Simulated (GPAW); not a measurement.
## Core-hole calculation of the Mo L₃ edge in Na2MoO4 (C2/c)

Aim: the near-edge shape at the Mo L₃ edge of Na2MoO4 (C2/c), and what the core hole does to it.

Calculated with GPAW 26.7.0; X-ray absorption from dipole matrix elements to empty bands, plane-wave PAW LDA.

### Step 1. The starting structure

The structure is orthorhombic, space group Fddd (No. 70). Conventional cell: a = 6.350 Å, b = 10.287 Å, c = 12.639 Å, α = 90.00°, β = 90.00°, γ = 90.00°. Mo has 4 O at 1.77 Å nearest. Na has 6 O at 2.28 to 2.61 Å nearest. Nearest to O lie 1 Mo at 1.77 Å and 3 Na at 2.28 to 2.61 Å. Farther neighbours and most contacts between anions are not listed. That group holds within 0.01 Å; judged at 0.001 Å it is C2/c (No. 15).

### Step 2. The field without a hole

The ground state comes first: it tells whether the system has a gap, which decides how the excited electron is treated.

Input file scf.py:

```python
import numpy as np
from ase import Atoms
from ase.parallel import parprint, paropen
from gpaw import GPAW, PW, FermiDirac, Mixer, MixerDif, setup_paths
from gpaw.test import gen
setup_paths.insert(0, '.')
gen('Mo', name='nch2p', xcname='LDA', corehole=(2, 1, 0), write_xml=True)
from gpaw.mpi import world
world.barrier()

atoms = Atoms('Mo2Na4O8',
    cell=[[3.17479016, -6.31938362, 0],
     [3.17479016, 6.31938362, 0],
     [-3.17039515, 0, 5.14341498]],
    scaled_positions=[[0.87493948, 0.12506052, 0.75],
     [0.12506052, 0.87493948, 0.25],
     [0.19443197, 0.44465799, 0.38800397],
     [0.55534201, 0.80556803, 0.11199603],
     [0.44465799, 0.19443197, 0.88800397],
     [0.80556803, 0.55534201, 0.61199603],
     [0.14922228, 0.74424969, 0.45945289],
     [0.78480691, 0.68995569, 0.04061355],
     [0.25575031, 0.85077772, 0.04054711],
     [0.31004431, 0.21519309, 0.45938645],
     [0.21519309, 0.31004431, 0.95938645],
     [0.85077772, 0.25575031, 0.54054711],
     [0.74424969, 0.14922228, 0.95945289],
     [0.68995569, 0.78480691, 0.54061355]],
    pbc=True)
atoms.calc = calc = GPAW(legacy_gpaw=True, mode=PW(500, force_complex_dtype=True), xc='LDA', setups={0: 'nch2p'},
    kpts={'size': (3, 3, 3), 'gamma': True}, occupations=FermiDirac(0.05),
    charge=0, mixer=Mixer(0.1, 5, 50), maxiter=150,
    convergence={'density': 0.0001, 'eigenstates': 1e-6}, txt='scf.txt')
energy = atoms.get_potential_energy() + calc.get_reference_energy()
ef = calc.get_fermi_level()
out = dict(energy=energy, fermi=ef, forces=atoms.get_forces().tolist())
parprint(f'all-electron energy {energy:.4f} eV, Fermi level {ef:.4f} eV')
ev = np.array([[calc.get_eigenvalues(k, s) for k in range(len(calc.get_ibz_k_points()))] for s in range(calc.get_number_of_spins())])
out['homo'], out['lumo'], out['counts'] = ev[ev < ef].max(), ev[ev > ef].min(), sorted(set((ev < ef).sum((0, 2)).tolist()))
out['filled'] = (ev[:, 0] < ef).sum(1).tolist()
import json
with paropen('out.json', 'w') as f:
    json.dump(out, f)
```

Command:

```console
$ OMP_NUM_THREADS=1 mpirun -n 4 gpaw python scf.py
```

Numbers of over 12 decimals in the logs are rounded to 6 here.

Log:

```text
Input parameters:
  convergence: {density: 0.0001,
                eigenstates: 1e-06}
  kpts: {gamma: True,
         size: (3, 3, 3)}
  maxiter: 150
  mixer: {backend: pulay,
          beta: 0.1,
          method: separate,
          nmaxold: 5,
          weight: 50}
  mode: {ecut: 500.0,
         force_complex_dtype: True,
         name: pw}
  occupations: {fixmagmom: False,
                name: fermi-dirac,
                width: 0.05}
  setups: {0: nch2p}

Initialize ...

[... PAW data sets ...]

Reference energy: -253857.724799  # eV

Spin-paired calculation

[... convergence settings ...]
Symmetries present (total): 1
  [... symmetry matrices ...]

27 k-points: 3 x 3 x 3 Monkhorst-Pack grid
14 k-points in the irreducible part of the Brillouin zone
       k-points in crystal coordinates                weights
   0:     0.00000000    0.00000000    0.00000000          1/27
   1:     0.00000000    0.00000000    0.33333333          2/27
   2:     0.00000000    0.33333333   -0.33333333          2/27
   3:     0.00000000    0.33333333    0.00000000          2/27
   4:     0.00000000    0.33333333    0.33333333          2/27
   5:     0.33333333   -0.33333333   -0.33333333          2/27
   6:     0.33333333   -0.33333333    0.00000000          2/27
   7:     0.33333333   -0.33333333    0.33333333          2/27
   8:     0.33333333    0.00000000   -0.33333333          2/27
   9:     0.33333333    0.00000000    0.00000000          2/27
          ...
  13:     0.33333333    0.33333333    0.33333333          2/27

Wave functions: Plane wave expansion
  Cutoff energy: 500.000 eV
  Number of coefficients (min, max): 5223, 5254
  Pulay-stress correction: 0.000000 eV/Ang^3 (de/decut=0.000000)
  Using FFTW library
  Wavefunction extrapolation:
    Improved wavefunction reuse through dual PAW basis

Occupation numbers: Fermi-Dirac:
  width: 0.0500  # eV

Eigensolver
   Davidson(niter=2)

Densities:
  Coarse grid: 40*40*32 grid
  Fine grid: 80*80*64 grid
  Total Charge: 0.000000

Density mixing:
  Method: separate
  Backend: pulay
  Linear mixing parameter: 0.1
  old densities: 5
  Width of damping distribution: 1.1
  Damping of long wavelength oscillations: 50

[... Hamiltonian set-up ...]
Number of atoms: 14
Number of atomic orbitals: 86
Number of bands in calculation: 67
Number of valence electrons: 104
Bands to converge: occupied

... initialized

Initializing position-dependent things.

Density initialized from atomic densities
Creating initial wave functions:
  67 bands from LCAO basis set

          O

          Na       O  Mo
          O     Na   O
             O    Na    O
            Mo O        Na

                        O

Atomic positions and initial magnetic moments

Positions:
   0 Mo     0.796994   -4.738773    3.857561    ( 0.0000,  0.0000,  0.0000)
   1 Mo     2.382191    4.738773    1.285854    ( 0.0000,  0.0000,  0.0000)
   2 Na     0.798851    1.581274    1.995665    ( 0.0000,  0.0000,  0.0000)
   3 Na     3.965532    1.581274    0.576042    ( 0.0000,  0.0000,  0.0000)
   4 Na    -0.786347   -1.581274    4.567373    ( 0.0000,  0.0000,  0.0000)
   5 Na     2.380335   -1.581274    3.147750    ( 0.0000,  0.0000,  0.0000)
   6 O      1.379939    3.760206    2.363157    ( 0.0000,  0.0000,  0.0000)
[...]
11 O      1.799246   -3.760206    2.780258    ( 0.0000,  0.0000,  0.0000)
  12 O     -0.205259   -3.760206    4.934864    ( 0.0000,  0.0000,  0.0000)
  13 O      2.968103    0.599401    2.780600    ( 0.0000,  0.0000,  0.0000)

Unit cell:
           periodic     x           y           z      points  spacing
  1. axis:    yes    3.174790   -6.319384    0.000000    40     0.1242
  2. axis:    yes    3.174790    6.319384    0.000000    40     0.1242
  3. axis:    yes   -3.170395    0.000000    5.143415    32     0.1607

  Lengths:   7.072051   7.072051   6.042030
  Angles:  103.624592 103.624592 126.651080

Effective grid spacing dv^(1/3) = 0.1591

iter:   1  -124.819678
iter:   2  -111.808605   -0.60  -0.92
iter:   3  -104.884770   -0.27  -1.06
iter:   4  -105.020934   -1.75  -1.43
iter:   5  -104.673726   -1.69  -1.38
iter:   6  -104.112308   -1.48  -1.68
iter:   7  -104.046257   -2.86  -2.12
iter:   8  -104.041810   -3.46  -2.36
iter:   9  -104.044956c  -3.93  -2.72
iter:  10  -104.039848c  -3.31  -2.64
iter:  11  -104.039174c  -5.00  -3.26
iter:  12  -104.039172c  -5.82  -3.66
iter:  13  -104.039190c  -6.26c -3.70
iter:  14  -104.039172c  -6.47c -3.88
iter:  15  -104.039172c  -6.90c -4.09c

Converged after 15 iterations.

Dipole moment: (0.000000, 0.000000, -0.000000) |e|*Ang

Energy contributions relative to reference atoms: (reference = -253857.724799)

Kinetic:        +33.579548
Potential:      -54.230304
External:        +0.000000
XC:             -81.891541
Entropy (-ST):   -0.000000
Local:           -1.496875
SIC:             +0.000000
--------------------------
Free energy:   -104.039172
Extrapolated:  -104.039172

Showing only first 2 kpts
 Kpt  Band  Eigenvalues  Occupancy
  0    50      0.30713    2.00000
  0    51      0.37306    2.00000
  0    52      4.39573    0.00000
  0    53      4.60471    0.00000

  1    50      0.03740    2.00000
  1    51      0.32564    2.00000
  1    52      4.73710    0.00000
  1    53      4.87512    0.00000

Fermi level: 1.66549

Gap: 4.023 eV
Transition (v -> c):
  (s=0, k=0, n=51, [0.00, 0.00, 0.00]) -> (s=0, k=0, n=52, [0.00, 0.00, 0.00])
No difference between direct/indirect transitions

Forces in eV/Ang:
  0 Mo    0.00000   -0.09996   -0.00000
  1 Mo   -0.00000    0.09996    0.00000
  2 Na   -0.00800   -0.01309   -0.00984
  3 Na    0.00800   -0.01309    0.00984
  4 Na   -0.00800    0.01309   -0.00984
  5 Na    0.00800    0.01309    0.00984
  6 O     0.48635    0.45716   -0.55956
[...]
11 O    -0.48635   -0.45716    0.55956
 12 O     0.48635   -0.45716   -0.55956
 13 O     0.51460    0.50501    0.58974
Scalar-relativistic atomic LDA calculation for Mo (Molybdenum, Z=42)
Core hole in 2p state (2p occupation: 6.0)
750 radial gridpoints.
|------------------------------------------------|
|------------------------------------------------|
[... the atom generator's iteration count ...]

Energy contributions:
-------------------------
Kinetic:    +4165.433536
XC:          -119.190488
Potential:  -8089.396636
-------------------------
Total:      -4043.153588

state      eigenvalue         ekin         rmax
-----------------------------------------------
1s^2.0 :  -726.903549   921.819729        0.023
2s^2.0 :  -102.713558   186.491318        0.130
2p^6.0 :   -91.946581   179.776363        0.104
3s^2.0 :   -17.462235    49.159395        0.384
3p^6.0 :   -13.925054    45.538697        0.377
3d^10.0:    -8.133190    40.156221        0.322
4s^2.0 :    -2.366080    11.169755        0.987
4p^6.0 :    -1.418343     8.974676        1.069
4d^5.0 :    -0.144545     3.941302        1.389
5s^1.0 :    -0.158732     1.146001        2.925
5p^0.0 :    -0.042684     0.511028        4.040
-----------------------------------------------
(units: Bohr and Hartree)

Generating PAW setup
Kinetic energy of the core from tauc = 4148.175022423138
Cutoffs:
rc(s)=2.340
rc(p)=2.450
rc(d)=2.450
rc(vbar)=2.340
rc(comp)=2.270
rc(nct)=2.450

Kinetic energy of the core states: 4068.393457
Charge: 0.0
Core electrons: 28.0
Valence electrons: 14.0
Pseudo-core charge: 0.000408
Shape function alpha=1.941
Pseudo-electron charge 7.312429
state    eigenvalue         norm
--------------------------------
4s(2) :    -2.366080     0.495578
5s(1) :    -0.158732     0.977403
4p(6) :    -1.418343     0.336432
5p(0) :    -0.042684     0.983393
4d(5) :    -0.144545     0.664974
*d    :     0.855455
--------------------------------

Diagonalizing with gridspacing h=0.050

state   all-electron     PAW
-------------------------------
4s:      -2.366080    -2.366752
4p:      -1.418343    -1.419647
4d:      -0.144545    -0.146057
*f:                    0.066505
-------------------------------
all-electron energy -253961.7640 eV, Fermi level 1.6655 eV
```

Run time: 29 s. Hardware: 4 MPI ranks of Intel Xeon 6975P-C (Granite Rapids), shared host; peak memory 0.34 GiB.

The mesh shows a gap of 4.02 eV, so the hole is first treated in a charged cell, without the excited electron.

### Step 3. Spectrum without a core hole, Mo atom 1

This cheap baseline ignores the attraction of the hole: it shows the absorber's empty states as they are in the ground state. The data set with a hole of occupation 0 only carries the core orbital.

The absorber has 4 O at 1.77 Å (tetrahedral, site symmetry 2).

Input file xas.py:

```python
import numpy as np
from ase import Atoms
from ase.parallel import parprint, paropen
from gpaw import GPAW, PW, FermiDirac, Mixer, MixerDif, setup_paths
from gpaw.test import gen
setup_paths.insert(0, '.')
gen('Mo', name='nch2p', xcname='LDA', corehole=(2, 1, 0), write_xml=True)
from gpaw.mpi import world
world.barrier()

atoms = Atoms('Mo2Na4O8',
    cell=[[3.17479016, -6.31938362, 0],
     [3.17479016, 6.31938362, 0],
     [-3.17039515, 0, 5.14341498]],
    scaled_positions=[[0.87493948, 0.12506052, 0.75],
     [0.12506052, 0.87493948, 0.25],
     [0.19443197, 0.44465799, 0.38800397],
     [0.55534201, 0.80556803, 0.11199603],
     [0.44465799, 0.19443197, 0.88800397],
     [0.80556803, 0.55534201, 0.61199603],
     [0.14922228, 0.74424969, 0.45945289],
     [0.78480691, 0.68995569, 0.04061355],
     [0.25575031, 0.85077772, 0.04054711],
     [0.31004431, 0.21519309, 0.45938645],
     [0.21519309, 0.31004431, 0.95938645],
     [0.85077772, 0.25575031, 0.54054711],
     [0.74424969, 0.14922228, 0.95945289],
     [0.68995569, 0.78480691, 0.54061355]],
    pbc=True)
atoms.calc = calc = GPAW(legacy_gpaw=True, mode=PW(500, force_complex_dtype=True), xc='LDA', setups={0: 'nch2p'},
    kpts={'size': (3, 3, 3), 'gamma': True}, occupations=FermiDirac(0.02),
    charge=0, mixer=Mixer(0.1, 5, 50), maxiter=150,
    convergence={'density': 0.0001, 'eigenstates': 1e-6}, txt='scf.txt')
energy = atoms.get_potential_energy() + calc.get_reference_energy()
ef = calc.get_fermi_level()
out = dict(energy=energy, fermi=ef, forces=atoms.get_forces().tolist())
parprint(f'all-electron energy {energy:.4f} eV, Fermi level {ef:.4f} eV')
ev = np.array([[calc.get_eigenvalues(k, s) for k in range(len(calc.get_ibz_k_points()))] for s in range(calc.get_number_of_spins())])
out['homo'], out['lumo'], out['counts'] = ev[ev < ef].max(), ev[ev > ef].min(), sorted(set((ev < ef).sum((0, 2)).tolist()))
out['filled'] = (ev[:, 0] < ef).sum(1).tolist()

from ase.units import Ha
from gpaw.xas import dipole_matrix_elements
nb = int(calc.get_number_of_electrons() / 2) + 136
top, nb = nb, nb + 8 + nb // 12
nscf = calc.fixed_density(kpts={'size': (3, 3, 3), 'gamma': True}, nbands=nb,
    convergence={'bands': top, 'eigenstates': 5e-3}, maxiter=60, txt='nscf.txt')
cell = atoms.cell.array
ops = [cell.T @ U.T @ np.linalg.inv(cell.T) for U in nscf.wfs.kd.symmetry.op_scc]
filled = [52]  # bands filled in the ground state, by spin
E = np.arange(-25, 34, 0.1)
fwhm = np.interp(E, [4, 25], [1.78, 3.5])
Y, X, zero, highest = 0, 0, 1e9, 1e9
for spin in range(nscf.get_number_of_spins()):
    wfs = nscf.wfs
    mine = wfs.bd.get_slice()  # this rank's bands
    A = dipole_matrix_elements(wfs.setups[0])
    eps = np.zeros((wfs.kd.nibzkpts, nb))
    d = np.zeros((3, A.shape[1], wfs.kd.nibzkpts, nb), complex)
    for kpt in wfs.kpt_u:
        if kpt.s == spin and 0 in kpt.P_ani:
            eps[kpt.k, mine] = kpt.eps_n * Ha
            d[:, :, kpt.k, mine] = (kpt.weight * wfs.nspins / 2) ** 0.5 * np.inner(A, kpt.P_ani[0])
    world.sum(eps)
    world.sum(d)
    T = np.einsum('amkn,bmkn->abkn', d, d.conj()).real
    T = sum(np.einsum('ai,ijkn,bj->abkn', R, T, R) for R in ops) / len(ops)
    empty = np.ones_like(eps, bool) & (np.arange(nb) >= filled[spin])
    zero, highest = min(zero, eps[empty].min()), min(highest, eps[:, top - 1].min())
    lines = [(eps, T, empty)] if spin == 0 else lines + [(eps, T, empty)]
for eps, T, empty in lines:
    f = np.einsum('aakn->akn', T).reshape(3, -1)
    x = eps.ravel() - zero
    w = np.interp(x, E, fwhm) / 2.35482
    g = np.exp(-0.5 * ((E[:, None] - x) / w) ** 2) / (w * (2 * np.pi) ** 0.5)
    Y = Y + (f * empty.ravel()) @ g.T
    X = X + (f * ~empty.ravel()) @ g.T
out.update(E=E.round(2).tolist(), xas=Y.tolist(), xes=X.tolist(), zero=zero, valid=highest - zero, nk=len(eps), nb=nb)
for i in range(0, len(E), 10):
    parprint(f'{E[i]:7.2f}', *(f'{v:10.3e}' for v in Y[:, i]))
import json
with paropen('out.json', 'w') as f:
    json.dump(out, f)
```

Command:

```console
$ OMP_NUM_THREADS=1 mpirun -n 4 gpaw python xas.py
```

Log:

```text
Input parameters:
  convergence: {density: 0.0001,
                eigenstates: 1e-06}
  kpts: {gamma: True,
         size: (3, 3, 3)}
  maxiter: 150
  mixer: {backend: pulay,
          beta: 0.1,
          method: separate,
          nmaxold: 5,
          weight: 50}
  mode: {ecut: 500.0,
         force_complex_dtype: True,
         name: pw}
  occupations: {fixmagmom: False,
                name: fermi-dirac,
[...]
*d    :     0.855455
--------------------------------

Diagonalizing with gridspacing h=0.050

state   all-electron     PAW
-------------------------------
4s:      -2.366080    -2.366752
4p:      -1.418343    -1.419647
4d:      -0.144545    -0.146057
*f:                    0.066505
-------------------------------
all-electron energy -253961.7640 eV, Fermi level 1.2155 eV
[...]
32.00  4.921e-06  4.997e-06  5.472e-06
  33.00  5.252e-06  5.322e-06  5.576e-06
[key lines of the parts left out:]
Converged after 15 iterations.
Dipole moment: (0.000000, 0.000000, -0.000000) |e|*Ang
Free energy:   -104.039172
Fermi level: 1.21549
```

It took 76 s on 4 MPI ranks; peak memory 0.52 GiB.

The Mo L₃ spectrum, Mo atom 1, no core hole (energy from the lowest empty level; intensity scaled to a mean of 1 over the first 20 eV; polarised curves are means over the symmetry-equivalent atoms):

```
E (eV)  isotropic  ε ∥ x  ε ∥ y  ε ∥ z
  -2.0       0.02   0.01   0.02   0.01
  -1.4       0.16   0.14   0.21   0.13
  -0.8       0.80   0.75   0.97   0.68
  -0.2       2.24   2.17   2.49   2.05
   0.4       3.57   3.59   3.64   3.47
   1.0       3.74   3.88   3.65   3.69
   1.6       3.68   3.85   3.68   3.51
   2.2       3.94   3.97   3.91   3.94
   2.8       3.31   3.18   3.12   3.64
   3.4       1.83   1.67   1.65   2.16
   4.0       0.74   0.65   0.68   0.89
   4.6       0.37   0.34   0.35   0.43
   5.2       0.33   0.33   0.28   0.37
   5.8       0.33   0.36   0.27   0.38
   6.4       0.36   0.38   0.30   0.38
   7.0       0.43   0.45   0.42   0.43
   7.6       0.54   0.54   0.55   0.52
   8.2       0.59   0.58   0.61   0.57
   8.8       0.56   0.57   0.56   0.55
   9.4       0.53   0.56   0.51   0.52
  10.0       0.52   0.55   0.50   0.51
  10.6       0.53   0.55   0.53   0.52
  11.2       0.54   0.54   0.56   0.53
  11.8       0.55   0.52   0.57   0.55
  12.4       0.54   0.50   0.56   0.55
  13.0       0.52   0.47   0.54   0.55
  13.6       0.50   0.45   0.51   0.53
  14.2       0.47   0.43   0.49   0.50
  14.8       0.46   0.43   0.46   0.48
  15.4       0.44   0.44   0.43   0.45
  16.0       0.43   0.46   0.41   0.43
  16.6       0.44   0.48   0.41   0.42
  17.2       0.45   0.50   0.43   0.42
  17.8       0.46   0.50   0.45   0.42
  18.4       0.46   0.48   0.47   0.42
  19.0       0.45   0.47   0.48   0.41
  19.6       0.44   0.45   0.48   0.40
  20.2       0.44   0.44   0.48   0.39
  20.8       0.43   0.43   0.47   0.38
  21.4       0.41   0.42   0.46   0.37
  22.0       0.40   0.40   0.44   0.36
  22.6       0.39   0.39   0.42   0.36
  23.2       0.39   0.39   0.40   0.37
  23.8       0.39   0.39   0.40   0.39
  24.4       0.41   0.40   0.40   0.42
  25.0       0.41   0.41   0.40   0.44
  25.6       0.41   0.41   0.39   0.45
  26.2       0.40   0.40   0.38   0.44
  26.8       0.39   0.39   0.36   0.41
  27.4       0.37   0.37   0.35   0.39
  28.0       0.35   0.36   0.33   0.37
  28.6       0.33   0.34   0.31   0.35
  29.2       0.32   0.32   0.30   0.34
  29.8       0.30   0.29   0.28   0.32
  30.4       0.29   0.28   0.27   0.31
  31.0       0.28   0.27   0.26   0.31
  31.6       0.28   0.27   0.27   0.30
```

Main maxima below 30 eV (height): 0.8 eV (3.79), 2.2 eV (3.94) and 8.2 eV (0.59). At an L edge the dipole rule selects empty d (and weakly s) states on the absorber, and the strong line at the onset measures the empty part of its d band.

The same matrix elements for filled bands give the Mo L₃ emission of Mo atom 1 (ground-state approximation; energy from the lowest empty level, largest value 1):

```
E (eV)  emission
-24.00      0.00
-23.25      0.00
-22.50      0.00
-21.75      0.00
-21.00      0.01
-20.25      0.03
-19.50      0.07
-18.75      0.05
-18.00      0.02
-17.25      0.00
-16.50      0.00
-15.75      0.00
-15.00      0.00
-14.25      0.00
-13.50      0.00
-12.75      0.00
-12.00      0.00
-11.25      0.00
-10.50      0.00
 -9.75      0.01
 -9.00      0.09
 -8.25      0.46
 -7.50      0.94
 -6.75      0.85
 -6.00      0.36
 -5.25      0.13
 -4.50      0.06
 -3.75      0.02
 -3.00      0.00
 -2.25      0.00
 -1.50      0.00
 -0.75      0.00
  0.00      0.00
  0.75      0.00
  1.50      0.00
  2.25      0.00
  3.00      0.00
```

Emission maxima: -19.2 eV (0.07) and -7.2 eV (1.00).

(Continued in part 2 of 3.)

[Banner, clock and machine lines of the logs are left out without a mark of their own.]

[Logs are printed without paths, hosts, clocks, repeated set-up lines and the standing remarks that a program may print on its own settings, such as how far it seeks lower states.]

[Hosts, paths, dates, database ids (printed as entryN), source tags and the programs' standing remarks are cut or masked in the printed files.]

[Lists of maxima count a maximum above −3 eV only where it reaches 4 % of the highest in the window and stands out from its surroundings by 2 % of it (1.5 % where it reaches 55 %); shoulders and weaker maxima are passed over, and of the rest the first, up to two pre-edge ones and the few strongest are named.]
